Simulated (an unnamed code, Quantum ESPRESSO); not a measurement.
# Mode couplings of WC (P-6m2) in a second program, part 2 of 6

Each step names its level of theory.

So far. Step 2 (Relaxing tightly for phonons): The largest force is now zero by symmetry and the largest stress component 3.4e-4 GPa. Step 3 (Ground state with pw.x): With these potentials, mesh and smearing the cell is at 0.36 GPa. The relaxed cell has a = 2.922, c = 2.848 Å (conventional setting).

**4. Phonons and couplings with ph.x: Methfessel–Paxton smearing of 0.2 eV**

Level of this step: DFT PBE, scalar-relativistic, plane waves, GBRV ultrasoft pseudopotentials (Quantum ESPRESSO).

ph.x gives each mode's frequency and linewidth; λ of a mode follows from Gaussian double-delta sums over the k mesh, here at four widths.

Input file ph.in:

```
phonons and couplings
 &inputph
    prefix='x',
    outdir='./tmp',
    tr2_ph=1.0d-15,
    fildyn='x.dyn',
    fildvscf='dvscf',
    ldisp=.true.,
    nq1=2,
    nq2=2,
    nq3=2,
    electron_phonon='simple',
    el_ph_ngauss=0,
    el_ph_sigma=0.00734986,
    el_ph_nsigma=4,
    alpha_mix(1)=0.5,
    amass(1)=183.84,
    amass(2)=12.011,
 /
```

On the command line:

```sh
$ OMP_NUM_THREADS=1 mpirun -n 4 ph.x -nk 4 -in ph.in > ph.x.log
```

The log of the run:

```text
[banner, memory and clock lines left out]
Program PHONON v.7.5

     ./tmp/x.save/

     IMPORTANT: XC functional enforced from input :
     Exchange-correlation= PBE
                           (   1   4   3   4   0   0   0)
     Any further DFT definition will be discarded
     Please, verify this is what you really want

     G-vector sticks info

     negative rho (up, down):  6.933E-02 0.000E+00
     Reading collected, re-writing distributed wavefunctions in ./tmp/

     Dynamical matrices for ( 2, 2, 2)  uniform grid of q-points
     (   4 q-points):
       N         xq(1)         xq(2)         xq(3)
       1   0.000000000   0.000000000   0.000000000
       2   0.000000000   0.000000000  -0.513012832
       3   0.000000000  -0.577350269   0.000000000
       4   0.000000000  -0.577350269  -0.513012832

     Number and degeneracy of irreps per q-point
       N         xq(1)         xq(2)         xq(3)   N irreps
       1   0.000000000   0.000000000   0.000000000       4
        2   2   1   1
       2   0.000000000   0.000000000  -0.513012832       4
        1   2   1   2
       3   0.000000000  -0.577350269   0.000000000       6
     No degeneracy
       4   0.000000000  -0.577350269  -0.513012832       6
     No degeneracy

     Saving dvscf to file. Distribute only q points, not irreducible representations.

     Calculation of q =    0.0000000   0.0000000   0.0000000

     phonons and couplings

     bravais-lattice index     =            4
     lattice parameter (alat)  =       5.5214  a.u.
     unit-cell volume          =     142.0725 (a.u.)^3
     number of atoms/cell      =            2
     number of atomic types    =            2
     kinetic-energy cut-off    =      52.0000  Ry
     charge density cut-off    =     416.0000  Ry
     convergence threshold     =      1.0E-15
     beta                      =       0.5000
     number of iterations used =            4
     Exchange-correlation= PBE
                           (   1   4   3   4   0   0   0)

     celldm(1)=    5.52136  celldm(2)=    0.00000  celldm(3)=    0.97463
     celldm(4)=    0.00000  celldm(5)=    0.00000  celldm(6)=    0.00000

     crystal axes: (cart. coord. in units of alat)
               a(1) = (  1.0000  0.0000  0.0000 )
               a(2) = ( -0.5000  0.8660  0.0000 )
               a(3) = (  0.0000  0.0000  0.9746 )

     reciprocal axes: (cart. coord. in units 2 pi/alat)
               b(1) = (  1.0000  0.5774 -0.0000 )
               b(2) = (  0.0000  1.1547  0.0000 )
               b(3) = (  0.0000 -0.0000  1.0260 )

     Atoms inside the unit cell:

     Cartesian axes

     site n.  atom      mass           positions (alat units)
        1  W     183.8400   tau(    1) = (    0.00000    0.00000    0.00000  )
        2  C      12.0110   tau(    2) = (    0.50000    0.28868    0.48732  )

     Computing dynamical matrix for
                    q = (   0.0000000   0.0000000   0.0000000 )

     13 Sym.Ops. (with q -> -q+G )

     G cutoff =  321.2368  (  20309 G-vectors)     FFT grid: ( 36, 36, 36)
     G cutoff =  160.6184  (   7189 G-vectors)  smooth grid: ( 25, 25, 25)

     number of k points=    50  Methfessel-Paxton smearing, width (Ry)=  0.0147

     PseudoPot. # 1 for W  read from file:
     ./pseudo/W.upf
     Pseudo is Ultrasoft + core correction, Zval = 14.0
     Using radial grid of  923 points,  8 beta functions with:
                l(1) =   0
                l(2) =   0
                l(3) =   0
                l(4) =   1
                l(5) =   1
                l(6) =   2
                l(7) =   2
                l(8) =   3
     Q(r) pseudized with  6 coefficients,  rinner =    1.350   1.350   1.350
                                                       1.350   1.350   1.350
                                                       1.350

     PseudoPot. # 2 for C  read from file:
     ./pseudo/C.upf
     Pseudo is Ultrasoft + core correction, Zval =  4.0
     Using radial grid of  721 points,  4 beta functions with:
                l(1) =   0
                l(2) =   0
                l(3) =   1
                l(4) =   1
     Q(r) pseudized with  8 coefficients,  rinner =    1.100   1.100   1.100

     Mode symmetry, D_3h (-62m) point group:

     Atomic displacements:
     There are    4 irreducible representations

     Representation     1      2 modes -  To be done

     Representation     2      2 modes -  To be done

     Representation     3      1 modes -  To be done

     Representation     4      1 modes -  To be done

     Alpha used in Ewald sum =   2.8000

     negative rho (up, down):  6.933E-02 0.000E+00

     Representation #   1 modes #   1   2

     Self-consistent Calculation

     Pert. #  1: Fermi energy shift (Ry) =    -1.4928E-18     2.5077E-37
     Pert. #  2: Fermi energy shift (Ry) =    -2.3915E-18    -2.5077E-37

      thresh= 1.000E-02 alpha_mix =  0.500 |ddv_scf|^2 =  4.900E-07

     Pert. #  1: Fermi energy shift (Ry) =     2.3265E-19    -3.9183E-39
     Pert. #  2: Fermi energy shift (Ry) =    -6.9005E-19    -1.9592E-39

      thresh= 7.000E-05 alpha_mix =  0.500 |ddv_scf|^2 =  1.553E-08

     Pert. #  1: Fermi energy shift (Ry) =    -3.9302E-19    -6.1224E-41
     Pert. #  2: Fermi energy shift (Ry) =    -7.8831E-19    -2.4489E-40

      thresh= 1.246E-05 alpha_mix =  0.500 |ddv_scf|^2 =  1.656E-10

     Pert. #  1: Fermi energy shift (Ry) =    -1.8070E-20    -6.6963E-42
     Pert. #  2: Fermi energy shift (Ry) =    -9.4416E-19    -2.1046E-41

      thresh= 1.287E-06 alpha_mix =  0.500 |ddv_scf|^2 =  4.794E-12

     Pert. #  1: Fermi energy shift (Ry) =     1.7528E-18    -1.9132E-41
     Pert. #  2: Fermi energy shift (Ry) =    -1.1181E-19    -7.6530E-42

      thresh= 2.190E-07 alpha_mix =  0.500 |ddv_scf|^2 =  1.980E-13

     Pert. #  1: Fermi energy shift (Ry) =    -1.0413E-18    -1.9132E-41
     Pert. #  2: Fermi energy shift (Ry) =    -2.2475E-19    -7.6530E-42

      thresh= 4.450E-08 alpha_mix =  0.500 |ddv_scf|^2 =  6.438E-16

     End of self-consistent calculation

     Convergence has been achieved

     Representation #   2 modes #   3   4

     Self-consistent Calculation

     Pert. #  1: Fermi energy shift (Ry) =     1.3394E-18     1.1285E-36
     Pert. #  2: Fermi energy shift (Ry) =    -2.2588E-20    -2.5077E-37

      thresh= 1.000E-02 alpha_mix =  0.500 |ddv_scf|^2 =  5.010E-06

     Pert. #  1: Fermi energy shift (Ry) =    -1.5066E-18     0.0000E+00
     Pert. #  2: Fermi energy shift (Ry) =     2.6992E-19     0.0000E+00

      thresh= 2.238E-04 alpha_mix =  0.500 |ddv_scf|^2 =  1.707E-07

[...]
thresh= 4.131E-05 alpha_mix =  0.500 |ddv_scf|^2 =  6.176E-09

[...]
2        C      tau(   2) = (   0.5000000   0.2886751   0.4873172  )

     number of k points=   210  Methfessel-Paxton smearing, width (Ry)=  0.0147

     Number of k-points >= 100: set verbosity='high' to print them.

     Dense  grid:    20309 G-vectors     FFT dimensions: (  36,  36,  36)

     Smooth grid:     7189 G-vectors     FFT dimensions: (  25,  25,  25)

     The potential is recalculated from file :
     ./tmp/_ph0/x.q_4/x.save/charge-density

     negative rho (up, down):  6.933E-02 0.000E+00
     Starting wfcs are   17 atomic +    1 random wfcs

     Band Structure Calculation
     Davidson diagonalization with overlap

     ethr =  5.56E-11,  avg # of iterations = 12.3

     End of band structure calculation

     Number of k-points >= 100: set verbosity='high' to print the bands.

     the Fermi energy is    20.3349 ev

     Writing config to output data dir ./tmp/_ph0/x.q_4/x.save/ :
     XML data file

     phonons and couplings

     bravais-lattice index     =            4
     lattice parameter (alat)  =       5.5214  a.u.
     unit-cell volume          =     142.0725 (a.u.)^3
     number of atoms/cell      =            2
     number of atomic types    =            2
     kinetic-energy cut-off    =      52.0000  Ry
     charge density cut-off    =     416.0000  Ry
     convergence threshold     =      1.0E-15
     beta                      =       0.5000
     number of iterations used =            4
     Exchange-correlation= PBE
                           (   1   4   3   4   0   0   0)

     celldm(1)=    5.52136  celldm(2)=    0.00000  celldm(3)=    0.97463
     celldm(4)=    0.00000  celldm(5)=    0.00000  celldm(6)=    0.00000

     crystal axes: (cart. coord. in units of alat)
               a(1) = (  1.0000  0.0000  0.0000 )
               a(2) = ( -0.5000  0.8660  0.0000 )
               a(3) = (  0.0000  0.0000  0.9746 )

     reciprocal axes: (cart. coord. in units 2 pi/alat)
               b(1) = (  1.0000  0.5774 -0.0000 )
               b(2) = (  0.0000  1.1547  0.0000 )
               b(3) = (  0.0000 -0.0000  1.0260 )

     Atoms inside the unit cell:

     Cartesian axes

     site n.  atom      mass           positions (alat units)
        1  W     183.8400   tau(    1) = (    0.00000    0.00000    0.00000  )
        2  C      12.0110   tau(    2) = (    0.50000    0.28868    0.48732  )

     Computing dynamical matrix for
                    q = (   0.0000000  -0.5773503  -0.5130128 )

      5 Sym.Ops. (with q -> -q+G )

     G cutoff =  321.2368  (  20309 G-vectors)     FFT grid: ( 36, 36, 36)
     G cutoff =  160.6184  (   7189 G-vectors)  smooth grid: ( 25, 25, 25)

     number of k points=   210  Methfessel-Paxton smearing, width (Ry)=  0.0147

     PseudoPot. # 1 for W  read from file:
     ./pseudo/W.upf
     Pseudo is Ultrasoft + core correction, Zval = 14.0
     Using radial grid of  923 points,  8 beta functions with:
[...]
l(5) =   1
                l(6) =   2
                l(7) =   2
                l(8) =   3
     Q(r) pseudized with  6 coefficients,  rinner =    1.350   1.350   1.350
                                                       1.350   1.350   1.350
                                                       1.350

     PseudoPot. # 2 for C  read from file:
     ./pseudo/C.upf
     Pseudo is Ultrasoft + core correction, Zval =  4.0
     Using radial grid of  721 points,  4 beta functions with:
                l(1) =   0
                l(2) =   0
                l(3) =   1
                l(4) =   1
     Q(r) pseudized with  8 coefficients,  rinner =    1.100   1.100   1.100

     Mode symmetry, C_2v (mm2)  point group:

     Atomic displacements:
     There are    6 irreducible representations

     Representation     1      1 modes -  To be done

     Representation     2      1 modes -  To be done

     Representation     3      1 modes -  To be done

     Representation     4      1 modes -  To be done

     Representation     5      1 modes -  To be done

     Representation     6      1 modes -  To be done

     Alpha used in Ewald sum =   2.8000

     negative rho (up, down):  6.933E-02 0.000E+00

     Representation #   1 mode #   1

     Self-consistent Calculation

[...]
End of self-consistent calculation

     Convergence has been achieved

     Representation #   2 mode #   2

     Self-consistent Calculation

[...]
End of self-consistent calculation

     Convergence has been achieved

     Representation #   3 mode #   3

     Self-consistent Calculation

[...]
End of self-consistent calculation

     Convergence has been achieved

     Representation #   4 mode #   4

     Self-consistent Calculation

[...]
End of self-consistent calculation

     Convergence has been achieved

     Representation #   5 mode #   5

     Self-consistent Calculation

[...]
End of self-consistent calculation

     Convergence has been achieved

     Representation #   6 mode #   6

     Self-consistent Calculation

[...]
thresh= 4.244E-04 alpha_mix =  0.500 |ddv_scf|^2 =  7.625E-07

      thresh= 8.732E-05 alpha_mix =  0.500 |ddv_scf|^2 =  1.357E-08

      thresh= 1.165E-05 alpha_mix =  0.500 |ddv_scf|^2 =  3.269E-09

      thresh= 5.718E-06 alpha_mix =  0.500 |ddv_scf|^2 =  7.963E-11

      thresh= 8.924E-07 alpha_mix =  0.500 |ddv_scf|^2 =  1.382E-12

      thresh= 1.176E-07 alpha_mix =  0.500 |ddv_scf|^2 =  2.354E-13

      thresh= 4.852E-08 alpha_mix =  0.500 |ddv_scf|^2 =  1.469E-15

      thresh= 3.833E-09 alpha_mix =  0.500 |ddv_scf|^2 =  9.258E-17

     End of self-consistent calculation

     Convergence has been achieved

     Number of q in the star =    3
     List of q in the star:
          1   0.000000000  -0.577350269  -0.513012832
          2   0.500000000   0.288675135   0.513012832
          3  -0.500000000   0.288675135   0.513012832

     Diagonalizing the dynamical matrix

     q = (    0.000000000  -0.577350269  -0.513012832 )

 **************************************************************************
     freq (    1) =       6.285429 [THz] =     209.659351 [cm-1]
     freq (    2) =       6.841473 [THz] =     228.206973 [cm-1]
     freq (    3) =       7.332003 [THz] =     244.569304 [cm-1]
     freq (    4) =      18.794800 [THz] =     626.927060 [cm-1]
     freq (    5) =      19.520312 [THz] =     651.127532 [cm-1]
     freq (    6) =      20.338932 [THz] =     678.433747 [cm-1]
 **************************************************************************

     Mode symmetry, C_2v (mm2)  point group:

     freq (   1-   1) =        209.7  [cm-1]   --> B_1  D_3  S_3
     freq (   2-   2) =        228.2  [cm-1]   --> A_1  D_1  S_1
     freq (   3-   3) =        244.6  [cm-1]   --> B_2  D_4  S_4
     freq (   4-   4) =        626.9  [cm-1]   --> A_2  D_2  S_2
     freq (   5-   5) =        651.1  [cm-1]   --> B_2  D_4  S_4
     freq (   6-   6) =        678.4  [cm-1]   --> A_1  D_1  S_1

     Gaussian Broadening:   0.007 Ry, ngauss=   0
     DOS =  3.310724 states/spin/Ry/Unit Cell at Ef= 20.326920 eV
     double delta at Ef = 41.356176
[...]
Gaussian Broadening:   0.015 Ry, ngauss=   0
     DOS =  1.941797 states/spin/Ry/Unit Cell at Ef= 20.348040 eV
     double delta at Ef = 22.738525
[...]
Gaussian Broadening:   0.022 Ry, ngauss=   0
     DOS =  1.578832 states/spin/Ry/Unit Cell at Ef= 20.364677 eV
     double delta at Ef = 13.523412
[...]
lambda(    5)=  0.1902   gamma=  109.29 GHz
     lambda(    6)=  0.0352   gamma=   21.98 GHz

     Gaussian Broadening:   0.029 Ry, ngauss=   0
     DOS =  1.626595 states/spin/Ry/Unit Cell at Ef= 20.383737 eV
     double delta at Ef = 10.027043
     lambda(    1)=  0.0432   gamma=    2.65 GHz
     lambda(    2)=  0.0190   gamma=    1.38 GHz
     lambda(    3)=  0.0075   gamma=    0.62 GHz
     lambda(    4)=  0.0000   gamma=    0.02 GHz
     lambda(    5)=  0.1150   gamma=   68.07 GHz
     lambda(    6)=  0.0344   gamma=   22.13 GHz
```

This step gave:

```yaml
highest_frequency_solved_or_plainly_interpolated: 741.8 cm⁻¹
omega_log_against_width: 71.91, 69.97, 63.81, 56.35 meV, at widths 0.1 to 0.4 eV
```

As ph.x prints them, no sum rule imposed; at the zone centre the sum is no linewidth. Double-delta sums:

```
q1    q2    q3  star  mode  omega (meV)  lambda_q, sigma 0.1 eV  lambda_q, sigma 0.2 eV  lambda_q, sigma 0.3 eV  lambda_q, sigma 0.4 eV  half width at sigma 0.2 (meV)
 0     0     0     1     1       0.2432                       0                       0                       0                       0                              0
 0     0     0     1     2       0.2868                       0                       0                       0                       0                              0
 0     0     0     1     3       0.2868                       0                       0                       0                       0                              0
 0     0     0     1     4        70.77                  0.0478                  0.0203                  0.0116                  0.0158                        0.04553
 0     0     0     1     5        75.87                  0.4234                  0.2114                   0.146                  0.0997                         0.5457
 0     0     0     1     6        75.87                  0.4234                  0.2114                   0.146                  0.0997                         0.5457
 0     0  -0.5     1     1         21.5                       0                  0.0018                  0.0123                  0.0275                        3.72e-4
 0     0  -0.5     1     2         21.5                       0                  0.0018                  0.0123                  0.0275                        3.72e-4
 0     0  -0.5     1     3        35.27                       0                       0                 2.00e-4                  0.0031                              0
 0     0  -0.5     1     4        64.48                       0                  0.0409                  0.1299                  0.1472                         0.0763
 0     0  -0.5     1     5        64.48                       0                  0.0409                  0.1299                  0.1472                         0.0763
 0     0  -0.5     1     6        91.97                       0                       0                 2.00e-4                  0.0035                              0
 0  -0.5     0     3     1        20.85                       0                 1.00e-4                  0.0025                  0.0098                        4.14e-5
 0  -0.5     0     3     2        23.04                       0                   0.007                  0.0216                  0.0249                       0.001696
 0  -0.5     0     3     3        32.53                  0.0118                  0.0076                  0.0099                  0.0123                       0.003598
 0  -0.5     0     3     4        74.12                       0                  0.0075                   0.025                  0.0338                        0.01845
 0  -0.5     0     3     5        77.71                       0                 2.00e-4                 8.00e-4                   0.001                        6.62e-4
 0  -0.5     0     3     6        85.39                  0.1968                   0.106                  0.0909                  0.0712                         0.3467
 0  -0.5  -0.5     3     1        25.99                       0                 6.00e-4                  0.0184                  0.0432                        2.07e-4
 0  -0.5  -0.5     3     2        28.29                  0.0442                  0.0354                  0.0233                   0.019                         0.0127
 0  -0.5  -0.5     3     3        30.32                  0.0276                  0.0221                  0.0133                  0.0075                       0.009098
 0  -0.5  -0.5     3     4        77.73                       0                       0                       0                       0                              0
 0  -0.5  -0.5     3     5        80.73                  0.2718                  0.2676                  0.1902                   0.115                          0.782
 0  -0.5  -0.5     3     6        84.12                  0.0587                  0.0471                  0.0352                  0.0344                         0.1495
```

Mean over the q mesh without its centre; few wavevectors enter, so none of the widths can be taken as converged. The coupling constant λ, lambda by Gaussian width:

```csv
Gaussian width (eV),"coupling constant λ, lambda"
0.100,0.262
0.200,0.227
0.300,0.225
0.400,0.210
```

λ runs from 0.262 at 0.1 eV to 0.210 at 0.4 eV.

[end of part 2 of 6]

[Logs are printed without paths, hosts, clocks, repeated set-up lines and the standing remarks that a program may print on its own settings, such as how far it seeks lower states.]

[Hosts, paths, dates, database ids (printed as entryN), source tags and the programs' standing remarks are cut or masked in the printed files.]
